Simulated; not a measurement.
Computed results, one entry a study.

**Ir(100) / 4.5 Å vacuum / Pd(100) under bias**

The cell holds 26 atoms: 13 Ir and 13 Pd. Cell: a = 2.715 Å, b = 2.715 Å, c = 65.492 Å, α = 90.0°, β = 90.0°, γ = 90.0°. It derives from Ir and Pd. Regions: left lead, 13 atoms (13 Ir); right lead, 13 atoms (13 Pd). Vacuum lies along c.

```
method                    : plane-wave DFT, LDA, PAW files; density and current solved under bias between two reservoirs (Landauer), atoms on ideal sites; PAW set soft_1 (and 2 further levels or steps)
program                   : unnamed code
settings of one run       : cutoff 420 eV, 7×7×1 k-mesh, Fermi-Dirac occupations, smearing width 0.1 eV, left face Ir(100), right face Pd(100), gap 4.5 A, plane to plane, PAW set soft 1
cost                      : 2 runs, 83 min in all on 4 threads of Arm Neoverse V1, shared host (the runs of this entry)
notes                     : The program’s warnings: xc potential rough in thin density. Spin-orbit coupling is left out, which matters for Ir.
conductance at 0 V        : 1.6e14 S/m²
current density at -1 V   : -1.96e14 A/m²
current density at -0.5 V : -1.04e14 A/m²
current density at 0.5 V  : 8.14e13 A/m²
current density at 1 V    : 1.65e14 A/m²
voltage drop at 1 V       : 0.917 V
```

The junction passes 1.6e14 A/m² at 1 V and has a conductance of 1.6e14 S/m² at 0 V. With 0.16 G0 per surface cell the junction lies between tunnelling and contact.

[Logs are printed without paths, hosts, clocks, repeated set-up lines and the standing remarks that a program may print on its own settings, such as how far it seeks lower states.]

[Hosts, paths, dates, database ids (printed as entryN), source tags and the programs' standing remarks are cut or masked in the printed files.]
